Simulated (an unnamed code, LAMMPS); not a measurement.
# Liquid ethylene carbonate at 313 K (110 atoms): a short ab initio trajectory, part 3 of 3

Aim: follow liquid ethylene carbonate at 313 K (110 atoms) for a short time with forces from DFT, then look at structure and electrons in the last frame.

unnamed code; Kohn-Sham DFT, PBEsol, PAW (set soft_2), plane waves.

The cell: 33 O, 33 C and 44 H. The network of contacts between molecules at the start is that of the classical potential that made the cell. The functional has no dispersion term. The density was typed from a rule of thumb and may lie off the real one at this temperature. The Brillouin zone is sampled at Γ only, in a cell whose shortest periodic width is 11 Å.

So far, density (g/cm³): step 5 (structure statistics late in the run) 1.32.

## Step 6: Single point at the last frame

The last frame is solved once more, with the analyses that the dynamics left out.

Contents of input.yaml:

```yaml
crystal:
  lattice:
    - [10.67847, 0.0, 0.0]
    - [0.0, 10.67847, 0.0]
    - [0.0, 0.0, 10.67847]
  atoms:
    - { symbol: O, position: [0.32019, 0.91962, 0.88049] }
    - { symbol: C, position: [0.36185, 0.9787, 0.96475] }
    - { symbol: O, position: [0.30261, 0.04754, 0.05092] }
    - { symbol: C, position: [0.38691, 0.08645, 0.14306] }
    - { symbol: C, position: [0.51215, 0.08467, 0.07269] }
    - { symbol: O, position: [0.48985, 0.98795, 0.97894] }
    - { symbol: H, position: [0.34444, 0.18381, 0.1681] }
    - { symbol: H, position: [0.38365, 0.01774, 0.21495] }
    - { symbol: H, position: [0.5997, 0.05924, 0.12611] }
    - { symbol: H, position: [0.5372, 0.16863, 0.01685] }
    - { symbol: O, position: [0.6224, 0.29657, 0.23833] }
    - { symbol: C, position: [0.66765, 0.33734, 0.32995] }
    - { symbol: O, position: [0.78716, 0.30595, 0.37299] }
    - { symbol: C, position: [0.82546, 0.39661, 0.46732] }
    - { symbol: C, position: [0.70214, 0.44935, 0.51225] }
    - { symbol: O, position: [0.61735, 0.42821, 0.40619] }
    - { symbol: H, position: [0.87625, 0.35768, 0.54451] }
    - { symbol: H, position: [0.90225, 0.457, 0.42883] }
    - { symbol: H, position: [0.68525, 0.54895, 0.53922] }
    - { symbol: H, position: [0.66686, 0.3958, 0.60272] }
    - { symbol: O, position: [0.42501, 0.64348, 0.22384] }
    - { symbol: C, position: [0.35878, 0.61386, 0.31434] }
    - { symbol: O, position: [0.39604, 0.60901, 0.43404] }
    - { symbol: C, position: [0.29606, 0.559, 0.50576] }
    - { symbol: C, position: [0.17262, 0.57694, 0.42497] }
    - { symbol: O, position: [0.23214, 0.58698, 0.30046] }
    - { symbol: H, position: [0.31829, 0.45355, 0.51558] }
    - { symbol: H, position: [0.29366, 0.6146, 0.59088] }
    - { symbol: H, position: [0.12899, 0.67097, 0.4366] }
    - { symbol: H, position: [0.10819, 0.49332, 0.43702] }
    - { symbol: O, position: [0.72572, 0.72951, 0.87904] }
    - { symbol: C, position: [0.75206, 0.69942, 0.98573] }
    - { symbol: O, position: [0.80767, 0.77986, 0.05816] }
    - { symbol: C, position: [0.82712, 0.72982, 0.17798] }
    - { symbol: C, position: [0.75804, 0.60434, 0.17318] }
    - { symbol: O, position: [0.72323, 0.59743, 0.04646] }
    - { symbol: H, position: [0.92666, 0.70597, 0.19737] }
    - { symbol: H, position: [0.7896, 0.79113, 0.25212] }
    - { symbol: H, position: [0.67075, 0.59645, 0.23001] }
    - { symbol: H, position: [0.8249, 0.53038, 0.19568] }
    - { symbol: O, position: [0.972, 0.39393, 0.21086] }
    - { symbol: C, position: [0.0601, 0.40544, 0.13876] }
    - { symbol: O, position: [0.08103, 0.50247, 0.06204] }
    - { symbol: C, position: [0.2041, 0.4802, 0.99589] }
    - { symbol: C, position: [0.25458, 0.36332, 0.06332] }
    - { symbol: O, position: [0.15763, 0.32281, 0.14466] }
    - { symbol: H, position: [0.18463, 0.4512, 0.89485] }
    - { symbol: H, position: [0.26816, 0.56054, 0.00111] }
    - { symbol: H, position: [0.3427, 0.39542, 0.11808] }
    - { symbol: H, position: [0.27119, 0.2882, 0.98682] }
    - { symbol: O, position: [0.16232, 0.39088, 0.69765] }
    - { symbol: C, position: [0.19967, 0.29485, 0.64965] }
    - { symbol: O, position: [0.26591, 0.20733, 0.70678] }
    - { symbol: C, position: [0.28555, 0.10528, 0.62382] }
    - { symbol: C, position: [0.28108, 0.17151, 0.49698] }
    - { symbol: O, position: [0.19779, 0.27418, 0.5206] }
    - { symbol: H, position: [0.37194, 0.05639, 0.65413] }
    - { symbol: H, position: [0.20113, 0.04512, 0.63049] }
    - { symbol: H, position: [0.23431, 0.11462, 0.42807] }
    - { symbol: H, position: [0.37255, 0.21703, 0.47407] }
    - { symbol: O, position: [0.20088, 0.86176, 0.34092] }
    - { symbol: C, position: [0.12432, 0.91656, 0.28863] }
    - { symbol: O, position: [0.04205, 0.99812, 0.34045] }
    - { symbol: C, position: [0.95271, 0.05483, 0.25439] }
    - { symbol: C, position: [0.00719, 0.00215, 0.12593] }
    - { symbol: O, position: [0.08696, 0.90714, 0.16021] }
    - { symbol: H, position: [0.85529, 0.02639, 0.27695] }
    - { symbol: H, position: [0.95472, 0.15567, 0.26877] }
    - { symbol: H, position: [0.06063, 0.0707, 0.0776] }
    - { symbol: H, position: [0.93585, 0.96426, 0.06851] }
    - { symbol: O, position: [0.52156, 0.40348, 0.76507] }
    - { symbol: C, position: [0.48448, 0.50654, 0.79333] }
    - { symbol: O, position: [0.45762, 0.55407, 0.90738] }
    - { symbol: C, position: [0.44724, 0.68982, 0.8946] }
    - { symbol: C, position: [0.43816, 0.71551, 0.75315] }
    - { symbol: O, position: [0.48618, 0.59897, 0.70111] }
    - { symbol: H, position: [0.35638, 0.70845, 0.93733] }
    - { symbol: H, position: [0.5319, 0.73127, 0.94459] }
    [... 26 atom lines left out ...]
    - { symbol: C, position: [0.73784, 0.25452, 0.8814] }
    - { symbol: O, position: [0.80778, 0.17934, 0.79633] }
    - { symbol: H, position: [0.82681, 0.35587, 0.04001] }
    - { symbol: H, position: [0.85224, 0.42278, 0.88247] }
    - { symbol: H, position: [0.66157, 0.30275, 0.82634] }
    - { symbol: H, position: [0.68267, 0.18277, 0.9489] }
kpoints:
  mp_grid: { grid: [1, 1, 1] }
hamiltonian:
  xc: pbesol
scf:
  occupations: { method: fixed }
output:
  forces: true
  stress: true
  populations: intrinsic
  dos:
    method: { smearing: { sigma: 0.08 } }
    de: 0.1
    projected: { site_lists: { C: [C], H: [H], O: [O] } }
  eigenvalues: true
  write_density: true
  write_potential: true
  volumetric_format: npy
```

Run with:

```
$ dft run input.yaml --threads 4 --pin off --max-ram 8192MiB --backend cpu --events-out ev --progress --plain --runs-dir out
```

Numbers of over 12 decimals in the logs are rounded to 6 here.

The log of the run:

```text
[...]
Crystal: 110 atoms, lattice volume = 1217.663 Å³
Basis set: ecut = 420 eV, 23847 PW (Γ), exchange–correlation on 144×144×144 points (8 copies of the dense FFT grid, shifted against one another)
Bands: 297, of which v1, the nominal top of the filled ones, is band 187 counted from 1 (186 counted from 0)
Symmetry: 1 space group operations
[...]
k-points: 1
[...]
SCF iter   1: F=—  HF=-27317.186174 eV  |F-HF|=—  |Δ(HF+E_count)|=         —  Δρ=7.77e-3  dr2=5.63e-1  ethr=1.77e-3  ⟨swp⟩=5.0  Hψ=1027  notcnv=0  defer=107
[...]
SCF iter  10: F=-27317.080649 eV  HF=-27317.080649 eV  |F-HF|=1.55e-8  |Δ(HF+E_count)|=   3.88e-7  Δρ=2.31e-6  dr2=5.82e-8  ethr=2.67e-11  ⟨swp⟩=21.0  Hψ=2693  notcnv=0
SCF 1 converged in 10 iterations: F = -27317.080649 eV  dr2 = 5.82e-8
[...]
WARN: The input density's exchange-correlation potential varies sharply where the density is thin. Do not read a vacuum level from v_tot or v_xc, or from such a field of the output density. On a cell that repeats whose density bears no net charge and no dipole along the vacuum's axis use v_es (v_loc + v_h of the components); [...]
SCF converged after 10 iterations
Free energy (F): -27317.080649 eV
[...]
Internal energy: -27317.080649 eV  (E = F + TS)
E sigma→0 (E₀):  -27317.080649 eV
Fermi energy:    -0.846303 eV
[...]
--- Forces (eV/Å), atoms counted from 1 ---
  atom   1  O     -1.45697217    -0.72013072    -0.94590775
  atom   2  C      2.16414587     0.78738684     0.41858268
  atom   3  O     -1.19052975    -1.01642401    -1.53735626
  atom   4  C      0.17701605     2.79924432    -0.36915888
  atom   5  C      0.93579351    -0.25151541    -0.13958387
  atom   6  O     -0.75144194     0.26459541     0.75704045
  atom   7  H      1.39281808    -1.53771481     0.26818485
  atom   8  H      0.12680388    -0.54741480     1.38590236
  atom   9  H     -1.03066388     0.10312536    -0.07978264
  atom  10  H     -0.53050539     0.16951263     0.49773334
  atom  11  O     -0.99963327    -0.84556381    -1.55862684
  atom  12  C      2.02151580     1.47379504     2.70645930
  atom  13  O     -0.75531770     0.47129271     0.36528757
  atom  14  C      0.31860147     0.51713542    -0.72149890
[...]
atom 109  H      0.83968776    -0.01176711     0.59563528
  atom 110  H      1.48385034     1.57458940    -1.10652246
  max |Σ_I F_I| component: 1.73e-4 eV/Å
--- Stress (GPa, compression-positive) ---
       -1.612472       0.129186       0.860545
        0.129186      -0.282850      -0.075517
        0.860545      -0.075516      -1.053115
  P = ⅓ Tr σ = -0.9828 GPa (-9.828 kbar)
--- Band table (eV) ---
[...]
--- intrinsic populations: 110 sites ---
  site symbol       q [e]
     0      O      6.4719
     1      C      3.3436
     2      O      6.3155
[...]
109      H      0.8699
  spilling = -0.000000 (of n_electrons = 374.000000)
```

The job ended after 11 s (4 threads of Intel Xeon Platinum 8259CL at 2.50GHz (Skylake/Cascade Lake), shared host; peak memory 1.4 GiB; 40 s of CPU time).

The program notes that the exchange-correlation potential is rough where the density is thin.

The run gave:

* free energy: -27317.0806 eV
* free energy per atom: -248.3371 eV/atom
* SCF cycles: 10
* pressure: -0.9828 GPa
* r.m.s. force component: 0.9896 eV/Å
* longest force: 7.019 eV/Å
* Fermi energy: -0.8463 eV
* gap (highest filled to lowest empty level): 5.406 eV

Length of the force by element:

| element | coordination | atoms | mean length of the force (eV/Å) | spread | least | most |
| --- | --- | --- | --- | --- | --- | --- |
| C | all | 33 | 1.92 | 1.15 | 0.469 | 7.02 |
| H | all | 44 | 1.01 | 0.516 | 0.154 | 2.43 |
| O | all | 33 | 1.58 | 0.758 | 0.430 | 4.09 |

Intrinsic-atomic-orbital charges by element:

| element | coordination | atoms | mean charge (e) | spread | least | most |
| --- | --- | --- | --- | --- | --- | --- |
| C | all | 33 | 0.124 | 0.373 | -0.165 | 0.660 |
| H | all | 44 | 0.193 | 0.0187 | 0.130 | 0.226 |
| O | all | 33 | -0.380 | 0.07 | -0.517 | -0.295 |

States in the cell by windows of 1 eV, zero at the Fermi level; the larger projections on atomic orbitals stand beside the total:

| from (eV) | to (eV) | total | O p | C p | H s | O s |
| --- | --- | --- | --- | --- | --- | --- |
| -10 | -9 | 7.4 | 2.8 | 1.9 | 0.8 | 0.3 |
| -9 | -8 | 19.9 | 8.1 | 5.8 | 0.4 | 3.3 |
| -8 | -7 | 7.3 | 2.6 | 3.5 | 0.8 | 0.2 |
| -7 | -6 | 32.4 | 11.9 | 12.8 | 4.4 | 1.9 |
| -6 | -5 | 27.1 | 8.8 | 9.5 | 4.9 | 1.5 |
| -5 | -4 | 40.7 | 19.3 | 13.1 | 4.6 | 2.9 |
| -4 | -3 | 27.1 | 11.9 | 10.4 | 3.5 | 0.9 |
| -3 | -2 | 39.4 | 22.1 | 11.8 | 2.5 | 2.0 |
| -2 | -1 | 19.2 | 15.4 | 2.1 | 1.3 | 0.2 |
| -1 | 0 | 48.6 | 37.1 | 5.3 | 5.4 | 0.3 |
| 0 | 1 | 0.5 | 0.3 | 0.1 | 0.1 | 0.0 |
| 1 | 5 | 0.0 | 0.0 | 0.0 | 0.0 | 0.0 |

The curve was stored every 0.10 eV, coarse against its broadening of 0.08 eV, so these counts are rough.

With fixed occupations the program's Fermi level is the highest filled level; weight inside the gap is the broadening of levels at its edges.

Between -24 and -10 eV lie 104 more states.

The levels nearest the highest filled one (over half full), pooled over k-points and spins:

| level less the highest filled one (eV) | occupation |
| --- | --- |
| -0.347 | 2 |
| -0.288 | 2 |
| -0.260 | 2 |
| -0.161 | 2 |
| -0.143 | 2 |
| 0 | 2 |
| 5.41 | 0 |
| 5.56 | 0 |
| 5.56 | 0 |
| 5.62 | 0 |
| 5.71 | 0 |
| 5.74 | 0 |

Valence density in the ab plane at fractional z = 0.506, with atoms of C and H and O within 0.2 Å of it. It is the smooth field of the valence electrons, not physical close to the nuclei.

Ten steps, logarithmic in the rise over the least value, from '_' (0.0 e/Å³) to '@' (5.5 e/Å³), each cell a mean:
```
____________________________..--++**##**++==--..____________
______________________________::--++++++****==--..__________
________________________________..::--==**##**==--::..______
__________________________________..::==**####****==::______
__________________________________..--++##########++--..____
__________________________________..==**##**++++++==::..____
______......__________....________..--++++==--::::..________
____..::::::::..::::::----::..______..::::....______________
____..::------====++++++++==::________......________________
____..::--==++**####****++==::..____..::----::..____________
____..----==++**####**++==--..______::==++++==::..__________
__..::------==++**##**==::..______..::==****++==::::......__
____..::::::::--++##**==..______..::--++######**++==----..__
______........::==++++--..______..::==++########****++==::..
________..::::::::::::..________..::--==++******######++--..
______::--++**==--..______________....::------==++****++::__
____..--**@@@@%%++::......______________......::--==--::..__
____..==##@@@@%%**======::..__________________........______
____..::++##%%##********==::________________________________
______..::==++######**++--........__________________________
________..::==**##**++--::..::----::..______________________
__________..--==++==--::..::--==++==--::..__________________
__________....::::::......::--++****++==::..________________
__________________________..--==**####**==::..______________
```
Columns run along a (10.7 Å), rows up along b (10.7 Å). Atoms in or near the plane, at fractional coordinates: C at (0.70, 0.45), C at (0.30, 0.56), H at (0.32, 0.45), C at (0.28, 0.17), O at (0.20, 0.27), C at (0.60, 0.00), C at (0.72, 0.83), H at (0.66, 0.75), H at (0.82, 0.80).

Electrostatic potential energy in the ab plane at fractional z = 0.506, with atoms of C and H and O within 0.2 Å of it. With pseudopotentials it is smooth inside the atoms' cores, unlike the true potential.

Values in eV, 13 rows by 16 columns, each cell a mean:
```
  6   6   6   6   6   6   6   5  -4 -28 -16  -2   3   5   5   6
  5   6   6   6   6   6   6   5   4   1  -6 -29 -12   2   5   5
  5   5   5   6   6   6   6   6   5   3 -14 -34 -22 -20   3   5
  6   5   4   5   5   5   6   6   6   3 -17  -1   3   3   5   6
  6   4   2   2  -3  -2   1   5   6   5   4   4   5   5   6   6
  5   4   0  -5 -39 -32  -1   5   6   5  -1  -4   4   6   6   6
  5   3   3   2 -14 -19   3   6   6   4 -12 -30  -5   2   4   5
  5   5   5   5   0  -9   4   6   6   4 -14 -33 -18 -31  -4   4
  6   6  -1 -11   3   4   5   6   6   6   4   2  -2 -11  -3   5
  6   6 -16 -40 -12  -1   0   5   6   6   6   5   5   5   5   6
  6   6   3 -13 -43 -22  -2   5   6   6   6   6   6   6   6   6
  6   6   5   0 -15  -4   5   6   4   3   4   5   6   6   6   6
  6   6   5   5   4   5   6   5  -6 -32 -17   3   5   6   6   6
```
Columns run along a (10.7 Å; values clipped at the 3rd and 97th percentile), rows up along b (10.7 Å). Atoms in or near the plane, at fractional coordinates: C at (0.70, 0.45), C at (0.30, 0.56), H at (0.32, 0.45), C at (0.28, 0.17), O at (0.20, 0.27), C at (0.60, 0.00), C at (0.72, 0.83), H at (0.66, 0.75), H at (0.82, 0.80).

Mean intrinsic-atomic-orbital charges: C +0.12, H +0.19, O -0.38 e. The largest share in the top eV of filled states is O p (77 % of the projected weight), and in the lowest eV of empty states C p (50 % of the projected weight).

A closer look about H98, picked at random: 8 atoms, nearest first, numbered in the order of the input, with positions taken from that point.

| atom | x | y | z | distance (Å) | intrinsic-atomic-orbital charge (e) | Fx | Fy | Fz (eV/Å) |
| --- | --- | --- | --- | --- | --- | --- | --- | --- |
| H98 | 0.00 | 0.00 | 0.00 | 0.00 | 0.21 | -0.05 | 0.03 | 0.45 |
| C94 | -1.03 | 0.31 | 0.24 | 1.10 | -0.15 | 0.31 | -1.43 | -0.03 |
| H97 | -1.72 | -0.54 | 0.06 | 1.80 | 0.17 | 0.19 | -0.11 | 0.31 |
| O93 | -1.40 | 1.28 | -0.71 | 2.02 | -0.34 | -0.82 | 1.17 | -0.67 |
| C95 | -1.29 | 0.99 | 1.55 | 2.25 | -0.15 | 1.57 | 0.89 | 0.13 |
| O83 | 1.61 | -0.71 | 1.64 | 2.41 | -0.34 | -1.11 | -0.19 | 0.97 |
| H99 | -0.45 | 1.59 | 1.97 | 2.57 | 0.18 | 0.03 | -0.16 | -0.48 |
| H38 | -0.29 | -0.11 | -2.64 | 2.66 | 0.19 | 0.08 | 0.23 | -0.27 |

## Step 7: Outcome

```json
{"mean temperature, second half": "338.4 K", "temperature swing, second half": "23.85 K", "free energy per atom": "-248.3371 eV/atom", "pressure": "-0.9828 GPa", "r.m.s. force component": "0.9896 eV/Å", "gap (highest filled to lowest empty level)": "5.406 eV", "wall time of the 3 DFT runs": "29 min"}
```

Over the second half of 230 fs the temperature averages 338 K with swings of 24 K r.m.s. The run spans 0.23 ps, too short for its means to be equilibrium values. Between filled and empty levels lie 5.41 eV (at Γ alone); a semilocal functional tends to put such gaps too low. In a disordered cell it changes from sample to sample and from frame to frame.

Caveats: The pressure of a single frame lacks the kinetic term, about 0.42 GPa here.

[Logs are printed without paths, hosts, clocks, repeated set-up lines and the standing remarks that a program may print on its own settings, such as how far it seeks lower states.]

[Hosts, paths, dates, database ids (printed as entryN), source tags and the programs' standing remarks are cut or masked in the printed files.]
